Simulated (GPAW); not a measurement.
## Mo2CCl2 MXene monolayer: simulated STM images

Aim: Tersoff-Hamann images of Mo2CCl2 MXene monolayer at several biases.

Method: GPAW, PAW setups; layer in a repeated cell with vacuum, relaxation of atoms and in-plane cell, in the first sound run; inputs show where later runs differ, in GPAW 26.7.0.

## 1. Starting point

The cell holds 5 atoms: 2 Cl, 2 Mo and 1 C. Cell: a = 3.025 Å, b = 3.025 Å, c = 19.697 Å, α = 90.0°, β = 90.0°, γ = 120.0°. Vacuum lies along c.

## 2. Relaxation

Forces are removed first; all later runs use this geometry.

The input, run.py:

```python
import json
import numpy as np
from ase import Atoms
from ase.filters import FrechetCellFilter
from ase.optimize import BFGS
from gpaw import GPAW, PW

slab = Atoms(
    ['Cl', 'Mo', 'C', 'Mo', 'Cl'],
    positions=[
        [-0.00000, 1.74633, 7.00000],
        [1.51237, 0.87317, 8.65504],
        [0.00000, 0.00000, 9.84852],
        [-0.00000, 1.74633, 11.04200],
        [1.51237, 0.87317, 12.69704]],
    cell=[[3.02474, 0.0, 0.0], [-1.51237, 2.6195, 0.0], [0.0, 0.0, 19.697]],
    pbc=[True, True, True])

slab.calc = GPAW(mode=PW(600), xc='PBE', kpts={'size': (12, 12, 1), 'gamma': True},
                 occupations={'name': 'fermi-dirac', 'width': 0.05}, nbands='160%',
                 convergence={'density': 1e-05}, maxiter=200,
                 symmetry={'tolerance': 1e-3}, txt='slab.txt')
result = {}
# The in-plane cell is free; stress needs a cell that repeats along all three vectors
path = []
opt = BFGS(FrechetCellFilter(slab, mask=[1, 1, 0, 0, 0, 1]), maxstep=0.2)
opt.attach(lambda: path.append((slab.get_potential_energy(), slab.positions.tolist(), slab.get_forces().tolist())))
result['relaxed'] = bool(opt.run(fmax=0.02, steps=45))
result['path'] = path
result['cell'] = slab.cell.tolist()
print('in-plane lattice', slab.cell.cellpar().round(4)[[0, 1, 5]])
energy = slab.get_potential_energy()
fermi = slab.calc.get_fermi_level()
v = slab.calc.get_electrostatic_potential().mean((0, 1)) - fermi
n = slab.calc.get_pseudo_density().mean((0, 1))
L = slab.cell[2, 2]
z = np.arange(len(v)) * L / len(v)
low, high = slab.positions[:, 2].min(), slab.positions[:, 2].max()
below, above = np.interp([low - 4.8, high + 4.8], z, v)
slopes = [np.interp(x, z, np.gradient(v, z)) for x in (low - 4.8, high + 4.8)]
eps = np.array([[slab.calc.get_eigenvalues(k, s) for k in range(len(slab.calc.get_ibz_k_points()))]
                for s in range(slab.calc.get_number_of_spins())]) - fermi
top, bottom = eps[eps < 0].max(), eps[eps > 0].min()
dipole = slab.get_dipole_moment()[2]
print(f'energy {energy:.4f} eV, Fermi level {fermi:.4f} eV, dipole {dipole:.5f} e A')
print(f'potential 4.8 A off the faces, from the Fermi level: lower {below:.4f} eV, upper {above:.4f} eV')
print(f'slope of the potential there: lower {slopes[0]:.5f}, upper {slopes[1]:.5f} eV/A')
print(f'nearest levels on the mesh: {top:.4f} and {bottom:.4f} eV')
print('magnetic moment', round(slab.get_magnetic_moment(), 3))
result.update(energy=energy, fermi=fermi, dipole=dipole, below=below, above=above, slopes=slopes, edges=[top, bottom],
              z=z.tolist(), v=v.tolist(), n=n.tolist(), positions=slab.positions.tolist(),
              forces=slab.get_forces(apply_constraint=False).tolist(), moments=slab.get_magnetic_moments().tolist())
json.dump(result, open('result.json', 'w'))
```

Launch:

```sh
> OMP_NUM_THREADS=1 OPENBLAS_NUM_THREADS=1 python run.py
```

The program printed:

```text
Step          Energy          fmax
BFGS:    0      -35.756294        2.515068
BFGS:    1      -36.050574        2.023487
BFGS:    2      -36.892351        0.959832
BFGS:    3      -36.939688        0.782937
BFGS:    4      -36.989355        0.646562
BFGS:    5      -37.177374        1.434568
BFGS:    6      -37.283648        1.548838
BFGS:    7      -37.393329        0.981735
BFGS:    8      -37.462216        0.837288
BFGS:    9      -37.513912        0.438833
BFGS:   10      -37.527729        0.048960
BFGS:   11      -37.527886        0.002221
in-plane lattice [  3.3565   3.3565 120.    ]
energy -37.5202 eV, Fermi level 1.1927 eV, dipole 0.00072 e A
potential 4.8 A off the faces, from the Fermi level: lower 4.5042 eV, upper 4.5012 eV
slope of the potential there: lower 0.00061, upper 0.00067 eV/A
nearest levels on the mesh: -0.0498 and 0.0848 eV
magnetic moment 0.0
```

Elapsed: 18 min, on 1 thread of Arm Neoverse V1, shared host; peak memory 0.56 GiB.

This run has no spin polarisation, although Mo can carry a moment.

This step gave:

```
dipole along the normal                    : 7.16e-4 e·Å
levels nearest the Fermi level on the mesh : -0.04983, 0.08480 eV from the Fermi level
```

Table of electrostatic potential energy of an electron (without an applied field's), less the Fermi level, planar mean by z:

```
z (Å)  electrostatic potential energy of an electron (without an applied field's), less the Fermi level, planar mean (eV)
  0.0                                                                                                                4.50
  0.5                                                                                                                4.50
  1.0                                                                                                                4.50
  1.5                                                                                                                4.50
  2.0                                                                                                                4.50
  2.5                                                                                                                4.50
  3.0                                                                                                                4.50
  3.5                                                                                                                4.50
  4.0                                                                                                                4.50
  4.5                                                                                                                4.50
  5.0                                                                                                                4.47
  5.5                                                                                                                4.33
  6.0                                                                                                                3.57
  6.5                                                                                                              -0.587
  7.0                                                                                                               -14.9
  7.5                                                                                                               -9.34
  8.0                                                                                                               -3.68
  8.5                                                                                                               -12.8
  9.0                                                                                                               -20.6
  9.5                                                                                                               -13.4
 10.0                                                                                                               -14.0
 10.5                                                                                                               -17.8
 11.0                                                                                                               -18.0
 11.5                                                                                                               -5.83
 12.0                                                                                                               -5.03
 12.5                                                                                                               -17.0
 13.0                                                                                                               -5.03
 13.5                                                                                                                2.65
 14.0                                                                                                                4.16
 14.5                                                                                                                4.44
 15.0                                                                                                                4.49
 15.5                                                                                                                4.50
 16.0                                                                                                                4.50
 16.5                                                                                                                4.50
 17.0                                                                                                                4.50
 17.5                                                                                                                4.50
 18.0                                                                                                                4.50
 18.5                                                                                                                4.50
 19.0                                                                                                                4.50
 19.5                                                                                                                4.50
```

Table of pseudo valence density, planar mean by z:

```
z (Å)  pseudo valence density, planar mean (e/Å³)
 0.00                                           0
 0.53                                           0
 1.06                                           0
 1.58                                           0
 2.11                                           0
 2.64                                           0
 3.17                                      5.4e-6
 3.69                                      2.8e-5
 4.22                                      1.5e-4
 4.75                                      8.5e-4
 5.28                                     0.00497
 5.80                                      0.0307
 6.33                                       0.178
 6.86                                       0.474
 7.39                                       0.512
 7.91                                       0.339
 8.44                                       0.593
 8.97                                        1.50
 9.50                                       0.760
10.02                                       0.702
10.55                                        1.25
11.08                                       0.974
11.61                                       0.323
12.13                                       0.490
12.66                                       0.460
13.19                                       0.288
13.72                                      0.0565
14.25                                     0.00909
14.77                                     0.00152
15.30                                      2.7e-4
15.83                                      4.9e-5
16.36                                      9.6e-6
16.88                                      1.8e-6
17.41                                           0
17.94                                           0
18.47                                           0
18.99                                           0
19.52                                           0
```

The relaxation lowered the energy of the cell by 1.78 eV (energies extrapolated to zero smearing; the optimiser's log prints free energies). The largest force left on a free atom is 0.0022 eV/Å.

(Continued in part 2 of 2.)

[Logs are printed without paths, hosts, clocks, repeated set-up lines and the standing remarks that a program may print on its own settings, such as how far it seeks lower states.]

[Hosts, paths, dates, database ids (printed as entryN), source tags and the programs' standing remarks are cut or masked in the printed files.]
